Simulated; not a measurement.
# What BeCl2 (model cell, started as fluorite) distorts into, part 2 of 3

Aim: this structure of BeCl2 (model cell, started as fluorite) is to be tested for unstable modes, and one is followed downhill.

DFT PBEsol, scalar-relativistic, plane waves, PAW; PAW set soft_1.

So far, highest frequency on the path or at a solved wavevector (cm⁻¹): step 2 (the dispersion) 383. Also lowest frequency on the path (cm⁻¹): step 2 -334.

The structure was built from a prototype and need not be the compound's stable phase.

### Step 4. The mode frozen in, largest atomic shift 0.6 Å

The atoms are moved along the unstable eigenvector, the largest shift by 0.6 Å, with the cell fixed.

input.yaml reads:

```yaml
crystal:
  lattice:
    - [0.0, -2.960324773, -2.960324773]
    - [0.0, 2.960324773, -2.960324773]
    - [5.920649546, 0.0, 0.0]
  atoms:
    - { symbol: Be, position: [0.6013402322, 0.6013402322, 0.5] }
    - { symbol: Be, position: [-0.1013402322, -0.1013402322, 0.0] }
    - { symbol: Cl, position: [-0.0075344314, 0.5075344314, 0.75] }
    - { symbol: Cl, position: [0.5075344314, -0.0075344314, 0.25] }
    - { symbol: Cl, position: [-0.0075344314, 0.5075344314, 0.25] }
    - { symbol: Cl, position: [0.5075344314, -0.0075344314, 0.75] }
kpoints:
  mp_grid: { grid: [6, 6, 4] }
hamiltonian:
  xc: pbesol
  pseudopotentials: { kind: paw, paw: { folder: soft_1 }, xc_functional: pbe }
scf:
  occupations: { method: gaussian, width: 0.02 }
output:
  forces: true
  stress: true
  eigenvalues: true
```

Started as:

```
$ dft run input.yaml --threads 4 --pin off --max-ram 10240MiB --backend cpu --events-out ev --progress --plain --runs-dir out
```

Numbers of over 12 decimals in the logs are rounded to 6 here.

The log of the run:

```text
[...]
Crystal: 6 atoms, lattice volume = 103.771 Å³
Basis set: ecut = 420 eV, 1963 PW (Γ), exchange–correlation on 60×60×80 points (8 copies of the dense FFT grid, shifted against one another)
Bands: 22, of which v1, the nominal top of the filled ones, is band 16 counted from 1 (15 counted from 0)
Symmetry: 8 space group operations
[...]
k-points: 39 of 144
[...]
k-point 0: bands = [... 12 lower, 3.6142, 4.2735, 4.4120, 4.7321, 6.7410, 7.2611, 9.0207, 9.0855, ... 1 higher]
  k-point 1: bands = [... 12 lower, 3.6970, 4.0074, 4.1253, 4.1941, 6.9433, 7.5558, 9.1769, 9.3585, ... 1 higher]
  k-point 2: bands = [... 12 lower, 3.7985, 3.7985, 3.9138, 3.9138, 7.3858, 7.3858, 9.4006, 9.4006, ... 1 higher]
  k-point 38: bands = [... 12 lower, 4.4019, 4.4019, 4.6698, 4.6698, 8.3754, 8.3754, 9.9303, 9.9303, ... 1 higher]
[key lines of the parts left out:]
SCF converged after 8 iterations
Free energy (F): -4427.438673 eV
Fermi energy:    5.874538 eV
P = ⅓ Tr σ = 3.8613 GPa (38.613 kbar)
```

Wall time 0.98 s (4 threads of Intel Xeon Platinum 8488C (Sapphire Rapids), shared host); peak memory 0.53 GiB; 3.4 s of CPU time.

Numbers from this step:

```
pressure                         : 3.861 GPa
gap on the k-mesh                : 1.701 eV
energy from the undistorted cell : -188.2 meV/atom
```

The energy, extrapolated to zero smearing, is -188.22 meV/atom against the undistorted cell.

The run ends at a pressure of 3.86 GPa, with forces up to 1.5 eV/Å.

### Step 5. Energy along the mode, all amplitudes (two of the runs are shown above)

An imaginary frequency means negative curvature, so the energy should fall and then rise again as anharmonic terms take over.

This step gave:

```yaml
depth_at_the_lowest_point_sampled: 188.2 meV/atom
largest_atomic_shift_at_that_point: 0.6 Å
```

Table of energy from the parent by largest atomic shift:

| largest atomic shift (Å) | energy from the parent (meV/atom) |
| --- | --- |
| 0.000 | 0 |
| 0.040 | -1.03 |
| 0.080 | -4.09 |
| 0.140 | -12.4 |
| 0.220 | -30.2 |
| 0.320 | -61.8 |
| 0.450 | -115 |
| 0.600 | -188 |

Displacement at unit largest shift by atom:

```csv
atom,x (Å),y (Å),z (Å),size
Be1,0.00,0.00,-1.00,1.00
Be2,0.00,0.00,1.00,1.00
Cl3,0.00,0.07,0.00,0.07
Cl4,0.00,-0.07,0.00,0.07
Cl5,0.00,0.07,0.00,0.07
Cl6,0.00,-0.07,0.00,0.07
```

The lowest of the steps tried is the last one, at 0.6 Å, 188 meV/atom below the parent; the bottom of the well need not coincide with a step.

### Step 6. Relaxing from the distorted cell

Starting from the lowest point found, all atoms and the cell are let go, so that strain and other modes of the same symmetry can join in.

Changes to input.yaml since step 4:

```diff
@@ -18,3 +18,3 @@
 scf:
-  occupations: { method: gaussian, width: 0.02 }
+  occupations: { method: fixed }
 output:
@@ -23 +23,6 @@
   eigenvalues: true
+relax:
+  adjacent_minimum: "off"
+  f_tol: 0.002
+  max_steps: 120
+  cell: { stress_tol: 0.03 }
```

The log of the run:

```text
[...]
Crystal: 6 atoms, lattice volume = 103.771 Å³
Basis set: ecut = 420 eV, 1963 PW (Γ), exchange–correlation on 60×60×80 points (8 copies of the dense FFT grid, shifted against one another)
Bands: 22, of which v1, the nominal top of the filled ones, is band 16 counted from 1 (15 counted from 0)
Symmetry: 8 space group operations
[...]
k-points: 39 of 144
[...]
SCF iter   1: F=—  HF=-4427.857313 eV  |F-HF|=—  |Δ(HF+E_count)|=         —  Δρ=3.07e-2  dr2=1.40e0  ethr=3.10e-3  ⟨swp⟩=5.5  Hψ=4419  notcnv=0  defer=152
[...]
SCF iter   8: F=-4427.438673 eV  HF=-4427.438673 eV  |F-HF|=2.26e-9  |Δ(HF+E_count)|=   5.10e-8  Δρ=1.96e-6  dr2=5.55e-9  ethr=3.13e-10  ⟨swp⟩=5.7  Hψ=3530  notcnv=0
SCF 1 converged in 8 iterations: F = -4427.438673 eV  dr2 = 5.55e-9
[...]
relax step   1: F+E_penalty+E_count = -4427.43867346 eV  Δ(F+E_penalty+E_count) = +0.000e0 eV  max|allowed force component| = 1.466e0 eV/Å  Δτ_max = 0.0000 Å  P = +3.861 GPa  Ω = 103.771 Å³  (8 SCF iters, dr2 threshold 1.00e-7 eV, accepted)
Crystal: 6 atoms, lattice volume = 113.498 Å³
Basis set: ecut = 420 eV, 2225 PW (Γ), exchange–correlation on 60×60×80 points (8 copies of the dense FFT grid, shifted against one another)
[...]
iter 1 solved again at ethr=1.07e-4 eV; its pass at ethr=3.10e-3 eV (dr2=3.41e-2 eV) is discarded
[...]
SCF iter   5: F=-4428.273377 eV  HF=-4428.273375 eV  |F-HF|=1.48e-6  |Δ(HF+E_count)|=   3.34e-5  Δρ=2.06e-5  dr2=4.83e-7  ethr=1.87e-9  ⟨swp⟩=11.5  Hψ=6611  notcnv=0
SCF 2 converged in 5 iterations: F = -4428.273377 eV  dr2 = 4.83e-7
[...]
relax step   2: F+E_penalty+E_count = -4428.27337659 eV  Δ(F+E_penalty+E_count) = -8.347e-1 eV  max|allowed force component| = 1.736e0 eV/Å  Δτ_max = 0.1856 Å  P = +0.528 GPa  Ω = 113.498 Å³  energy of the carried Pulay correction = -4.370e-4 eV  (5 SCF iters, dr2 threshold 6.00e-7 eV, accepted)
Crystal: 6 atoms, lattice volume = 114.758 Å³
Basis set: ecut = 420 eV, 2257 PW (Γ), exchange–correlation on 60×60×80 points (8 copies of the dense FFT grid, shifted against one another)
[...]
SCF iter   6: F=-4429.009236 eV  HF=-4429.009235 eV  |F-HF|=4.30e-7  |Δ(HF+E_count)|=   3.21e-6  Δρ=1.43e-5  dr2=3.31e-7  ethr=1.87e-9  ⟨swp⟩=11.6  Hψ=6537  notcnv=0
SCF 3 converged in 6 iterations: F = -4429.009236 eV  dr2 = 3.31e-7
relax step   3: F+E_penalty+E_count = -4429.00923561 eV  Δ(F+E_penalty+E_count) = -7.359e-1 eV  max|allowed force component| = 1.424e0 eV/Å  Δτ_max = 0.1955 Å  P = +3.240 GPa  Ω = 114.758 Å³  energy of the carried Pulay correction = -4.908e-4 eV  (6 SCF iters, dr2 threshold 6.00e-7 eV, accepted)
[... from here on, the SCF cycles and remarks between the steps are left out ...]
relax step   4: F+E_penalty+E_count = -4429.62363225 eV  Δ(F+E_penalty+E_count) = -6.144e-1 eV  max|allowed force component| = 9.550e-1 eV/Å  Δτ_max = 0.1949 Å  P = +3.371 GPa  Ω = 118.788 Å³  energy of the carried Pulay correction = -6.587e-4 eV  (6 SCF iters, dr2 threshold 6.00e-7 eV, accepted)
relax step   5: F+E_penalty+E_count = -4430.06039921 eV  Δ(F+E_penalty+E_count) = -4.368e-1 eV  max|allowed force component| = 6.298e-1 eV/Å  Δτ_max = 0.1277 Å  P = +1.864 GPa  Ω = 129.952 Å³  energy of the carried Pulay correction = -1.094e-3 eV  (6 SCF iters, dr2 threshold 6.00e-7 eV, accepted)
relax step   6: F+E_penalty+E_count = -4430.29096945 eV  Δ(F+E_penalty+E_count) = -2.306e-1 eV  max|allowed force component| = 1.595e-1 eV/Å  Δτ_max = 0.1747 Å  P = +0.362 GPa  Ω = 139.017 Å³  energy of the carried Pulay correction = -1.419e-3 eV  (6 SCF iters, dr2 threshold 6.00e-7 eV, accepted)
relax step   7: F+E_penalty+E_count = -4430.34646750 eV  Δ(F+E_penalty+E_count) = -5.550e-2 eV  max|allowed force component| = 6.748e-2 eV/Å  Δτ_max = 0.0273 Å  P = +0.151 GPa  Ω = 147.542 Å³  energy of the carried Pulay correction = -1.703e-3 eV  (6 SCF iters, dr2 threshold 6.00e-7 eV, accepted)
relax step   8: F+E_penalty+E_count = -4430.36674001 eV  Δ(F+E_penalty+E_count) = -2.027e-2 eV  max|allowed force component| = 2.464e-3 eV/Å  Δτ_max = 0.0543 Å  P = +0.018 GPa  Ω = 159.861 Å³  energy of the carried Pulay correction = -2.082e-3 eV  (6 SCF iters, dr2 threshold 6.00e-7 eV, accepted)
relax step   9: F+E_penalty+E_count = -4430.36741746 eV  Δ(F+E_penalty+E_count) = -6.774e-4 eV  max|allowed force component| = 1.121e-2 eV/Å  Δτ_max = 0.0128 Å  P = -0.051 GPa  Ω = 160.071 Å³  energy of the carried Pulay correction = -2.088e-3 eV  (6 SCF iters, dr2 threshold 2.28e-8 eV, accepted)
relax step  10: F+E_penalty+E_count = -4430.36745722 eV  Δ(F+E_penalty+E_count) = -3.976e-5 eV  max|allowed force component| = 2.030e-3 eV/Å  Δτ_max = 0.0002 Å  P = -0.010 GPa  Ω = 159.855 Å³  energy of the carried Pulay correction = -2.082e-3 eV  (5 SCF iters, dr2 threshold 1.28e-8 eV, accepted)
relax step  11: F+E_penalty+E_count = -4430.36746312 eV  Δ(F+E_penalty+E_count) = -5.903e-6 eV  max|allowed force component| = 6.434e-4 eV/Å  Δτ_max = 0.0005 Å  P = +0.000 GPa  Ω = 159.735 Å³  energy of the carried Pulay correction = -2.078e-3 eV  (5 SCF iters, dr2 threshold 2.58e-10 eV, accepted)
relax step  12: F+E_penalty+E_count = -4430.38774536 eV  Δ(F+E_penalty+E_count) = -2.028e-2 eV  max|allowed force component| = 2.120e-3 eV/Å  Δτ_max = 0.0000 Å  P = +0.123 GPa  Ω = 159.735 Å³  stress off target by 2.72e-1 GPa  SCF on the basis re-selected at this cell (its energy is not comparable with the rows above)  (6 SCF iters)
relax step  13: F+E_penalty+E_count = -4430.39262420 eV  Δ(F+E_penalty+E_count) = -4.879e-3 eV  max|allowed force component| = 9.119e-3 eV/Å  Δτ_max = 0.0115 Å  P = +0.010 GPa  Ω = 165.123 Å³  energy of the carried Pulay correction = -1.745e-4 eV  (6 SCF iters, dr2 threshold 1.85e-7 eV, accepted)
relax step  14: F+E_penalty+E_count = -4430.39377547 eV  Δ(F+E_penalty+E_count) = -1.151e-3 eV  max|allowed force component| = 5.155e-2 eV/Å  Δτ_max = 0.0075 Å  P = +0.057 GPa  Ω = 170.497 Å³  energy of the carried Pulay correction = -3.835e-4 eV  (6 SCF iters, dr2 threshold 9.96e-8 eV, accepted)
relax step  15: F+E_penalty+E_count = -4430.39492349 eV  Δ(F+E_penalty+E_count) = -1.148e-3 eV  max|allowed force component| = 1.023e-3 eV/Å  Δτ_max = 0.0059 Å  P = +0.008 GPa  Ω = 172.164 Å³  energy of the carried Pulay correction = -4.583e-4 eV  (5 SCF iters, dr2 threshold 4.33e-7 eV, accepted)
relax step  16: F+E_penalty+E_count = -4430.39491761 eV  Δ(F+E_penalty+E_count) = +5.876e-6 eV  max|allowed force component| = 1.012e-3 eV/Å  Δτ_max = 0.0012 Å  P = +0.003 GPa  Ω = 172.763 Å³  energy of the carried Pulay correction = -4.859e-4 eV  (7 SCF iters, accepted)
relax step  17: F+E_penalty+E_count = -4430.39490523 eV  Δ(F+E_penalty+E_count) = +1.238e-5 eV  max|allowed force component| = 2.071e-4 eV/Å  Δτ_max = 0.0006 Å  P = +0.001 GPa  Ω = 173.099 Å³  energy of the carried Pulay correction = -5.015e-4 eV  (7 SCF iters, accepted)
[...]
SCF iter   1: F=—  HF=-4430.395177 eV  |F-HF|=—  |Δ(HF+E_count)|=         —  Δρ=5.74e-5  dr2=4.10e-7  ethr=1.39e-6  ⟨swp⟩=3.0  Hψ=6808  notcnv=0  defer=156
eigensolver tolerance schedule: the retry pair's looser diagonalisation over-reported the residual by 1084.38 of it (diagonalisation noise at 0.95 of the residual, at the tolerance the schedule requests for it); recorded, not acted on — ethr = c·dr2/N_el stays at c = 1.0e-1
[...]
SCF iter   2: F=—  HF=-4430.395393 eV  |F-HF|=—  |Δ(HF+E_count)|=   2.15e-4  Δρ=2.96e-5  dr2=1.37e-7  ethr=1.28e-9  ⟨swp⟩=3.0  Hψ=1751  notcnv=0  defer=153
[...]
SCF iter   6: F=-4430.395459 eV  HF=-4430.395459 eV  |F-HF|=2.55e-11  |Δ(HF+E_count)|=  7.00e-11  Δρ=7.89e-8  dr2=1.75e-11  ethr=1.00e-12  ⟨swp⟩=18.4  Hψ=7933  notcnv=0
SCF 18 converged in 6 iterations: F = -4430.395459 eV  dr2 = 1.75e-11
relax step  18: F+E_penalty+E_count = -4430.39545912 eV  Δ(F+E_penalty+E_count) = -5.539e-4 eV  max|allowed force component| = 1.450e-4 eV/Å  Δτ_max = 0.0000 Å  P = +0.000 GPa  Ω = 173.099 Å³  stress off target by 2.14e-3 GPa  SCF on the basis re-selected at this cell (its energy is not comparable with the rows above)  (6 SCF iters)
[...]
SCF converged after 6 iterations
Free energy (F): -4430.395459 eV
[...]
Internal energy: -4430.395459 eV  (E = F + TS)
E sigma→0 (E₀):  -4430.395459 eV
Fermi energy:    -0.591911 eV
[...]
--- Forces (eV/Å), atoms counted from 1 ---
  atom   1  Be     0.00000000     0.00000000     0.00010781
  atom   2  Be     0.00000000     0.00000000    -0.00010781
  atom   3  Cl     0.00000000    -0.00014504     0.00000000
  atom   4  Cl     0.00000000     0.00014504     0.00000000
  atom   5  Cl     0.00000000    -0.00014504     0.00000000
  atom   6  Cl     0.00000000     0.00014504     0.00000000
  max |Σ_I F_I| component: 5.42e-20 eV/Å
--- Stress (GPa, compression-positive) ---
       -0.001200       0.000000       0.000000
        0.000000       0.000318       0.000000
        0.000000       0.000000       0.002140
  P = ⅓ Tr σ = 0.0004 GPa (0.004 kbar)
--- Band table (eV; the first three rows and the last of 39) ---
  k-point 0: bands = [... 12 lower, -1.7843, -1.6404, -0.9151, -0.5919, 4.1427, 4.5299, 4.5755, 5.1695, ... 2 higher]
  k-point 1: bands = [... 12 lower, -1.9411, -1.7907, -1.2859, -1.0587, 4.5777, 4.6722, 4.7137, 5.5167, ... 2 higher]
  k-point 2: bands = [... 12 lower, -2.1193, -2.1193, -1.3565, -1.3565, 4.8281, 4.8281, 5.4830, 5.4830, ... 2 higher]
  k-point 38: bands = [... 12 lower, -1.5266, -1.5266, -1.3378, -1.3378, 5.0980, 5.0980, 5.8722, 5.8722, ... 2 higher]
--- Relaxed structure (16 steps of the walk, 16 accepted, 2 SCFs on fresh bases) ---
  F+E_penalty+E_count = -4430.39545912 eV   max|allowed force component| = 1.450e-4 eV/Å   (the final SCF, on the basis selected at the relaxed cell)
  cell:  # Å, volume = 173.0991 Å³
    - [0.0, -3.525113, -4.051593]
    - [0.0, 3.525113, -4.051593]
    - [6.059907, 0.0, 0.0]
  atoms:
    - { symbol: Be, position: [0.750004, 0.750004, 0.5] }
    - { symbol: Be, position: [-0.250004, -0.250004, 0] }
    - { symbol: Cl, position: [-0.044554, 0.544554, 0.750000] }
    - { symbol: Cl, position: [0.544554, -0.044554, 0.25] }
    - { symbol: Cl, position: [-0.044554, 0.544554, 0.25] }
    - { symbol: Cl, position: [0.544554, -0.044554, 0.750000] }
```

The job ended after 22 s (4 threads; peak memory 0.64 GiB; 84 s of CPU time).

Step by step:

```csv
step,energy less that of the first step (eV),largest force component (eV/Å),pressure (GPa),volume (Å³)
1,0.0000,1.4659,3.86,103.77
2,-0.8347,1.7359,0.53,113.50
3,-1.5706,1.4236,3.24,114.76
4,-2.1850,0.9550,3.37,118.79
5,-2.6217,0.6298,1.86,129.95
6,-2.8523,0.1595,0.36,139.02
7,-2.9078,0.0675,0.15,147.54
8,-2.9281,0.0025,0.02,159.86
9,-2.9287,0.0112,-0.05,160.07
10,-2.9288,0.0020,-0.01,159.85
11,-2.9288,0.0006,0.00,159.73
12*,-2.9491,0.0021,0.12,159.73
13,-2.9540,0.0091,0.01,165.12
14,-2.9551,0.0516,0.06,170.50
15,-2.9563,0.0010,0.01,172.16
16,-2.9562,0.0010,0.00,172.76
17,-2.9562,0.0002,0.00,173.10
18*,-2.9568,0.0001,0.00,173.10
```

Relaxation steps marked * repeat the geometry before them on a plane-wave basis chosen anew for their cell, so energy and pressure can jump there.

The run keeps the 8 symmetry operations that it works with, so distortions that break them were not tested.

```csv
cell as run,before,after,change
a (Å),4.187,5.370,+28.3 %
b (Å),4.187,5.370,+28.3 %
c (Å),5.921,6.060,+2.4 %
γ (°),90.00,82.05,-8.8 %
volume (Å³/atom),17.30,28.85,+66.8 %
```

The atoms that moved most (Å, as changes of fractional coordinates times the final cell):

```
atom     dx      dy      dz  length
 Be2  0.000   0.000   1.205   1.205
 Be1  0.000   0.000  -1.205   1.205
 Cl4  0.000  -0.261   0.000   0.261
 Cl5  0.000   0.261   0.000   0.261
 Cl3  0.000   0.261   0.000   0.261
 Cl6  0.000  -0.261   0.000   0.261
```

The relaxed structure:

```
Be Cl
1.0
     0.00000   -3.52511   -4.05159
     0.00000    3.52511   -4.05159
     6.05991    0.00000    0.00000
Be Cl
2 4
Direct
  0.75000 0.75000 0.50000
  0.75000 0.75000 0.00000
  0.95545 0.54455 0.75000
  0.54455 0.95545 0.25000
  0.95545 0.54455 0.25000
  0.54455 0.95545 0.75000
```

This step gave:

- pressure: 4.19e-4 GPa
- gap on the k-mesh: 4.331 eV
- volume per atom: 28.85 Å³

The distorted start has space group Cmcm; the relaxation ends in Cmmm.

### Step 7. The new phase in its own primitive cell

The relaxed structure is symmetrised, reduced to its primitive cell and relaxed tightly, as its phonons need.

System of this step: BeCl2 (model cell, started as fluorite). The structure is orthorhombic, space group Cmmm (No. 65). Conventional cell: a = 7.050 Å, b = 8.103 Å, c = 3.030 Å, α = 90.00°, β = 90.00°, γ = 90.00°. Nearest to Be lie 4 Cl at 2.10 Å. Nearest to Cl lie 2 Be at 2.10 Å. Farther neighbours and most contacts between anions are not listed.

input.yaml, the sections that differ from step 6:

```yaml
crystal:
  lattice:
    - [3.5251134897, -4.0515926256, 0.0]
    - [3.5251134897, 4.0515926256, 0.0]
    - [0.0, 0.0, 3.0299532634]
  atoms:
    - { symbol: Be, position: [0.5, 0.5, 0.0] }
    - { symbol: Cl, position: [0.2945536744, 0.2945536744, 0.5] }
    - { symbol: Cl, position: [0.7054463256, 0.7054463256, 0.5] }
kpoints:
  mp_grid: { grid: [4, 4, 8] }
relax:
  adjacent_minimum: "off"
  f_tol: 0.001
  max_steps: 60
  cell: { stress_tol: 0.01 }
# hamiltonian, scf, output: as in step 6
```

The log of the run:

```text
[...]
Crystal: 3 atoms, lattice volume = 86.550 Å³
Basis set: ecut = 420 eV, 1681 PW (Γ), exchange–correlation on 72×72×48 points (8 copies of the dense FFT grid, shifted against one another)
Bands: 12, of which v1, the nominal top of the filled ones, is band 8 counted from 1 (7 counted from 0)
Symmetry: 8 space group operations
[...]
k-points: 35 of 128
[...]
--- Relaxed structure (1 steps of the walk, 1 accepted, 1 SCFs on fresh bases) ---
[...]
cell:  # Å, volume = 86.5495 Å³
    - [3.5251134897, -4.0515926256, 0.0]
    - [3.5251134897, 4.0515926256, 0.0]
    - [0.0, 0.0, 3.0299532634]
  atoms:
    - { symbol: Be, position: [0.500000, 0.500000, 0.0] }
    - { symbol: Cl, position: [0.2945536744, 0.2945536744, 0.5] }
    - { symbol: Cl, position: [0.705446, 0.705446, 0.5] }
[key lines of the parts left out:]
SCF converged after 8 iterations
Free energy (F): -2215.197727 eV
Fermi energy:    -0.591910 eV
P = ⅓ Tr σ = 0.0004 GPa (0.004 kbar)
```

Run time: 1.4 s. Hardware: 4 threads; peak memory 0.48 GiB.

Little changed from the start: no atom moved by 0.005 Å and no cell edge by 0.1 %.

A gap read on the k-mesh alone can miss the band edges.

Numbers from this step:

```
pressure           : 4.33e-4 GPa
direct gap on mesh : 4.630 eV
```

The largest force component left is 0.15 meV/Å and the pressure is 0.000 GPa, within the tolerances set. The cell now holds 28.85 Å³/atom.

(Continued in part 3 of 3.)

[Logs are printed without paths, hosts, clocks, repeated set-up lines and the standing remarks that a program may print on its own settings, such as how far it seeks lower states.]

[Hosts, paths, dates, database ids (printed as entryN), source tags and the programs' standing remarks are cut or masked in the printed files.]
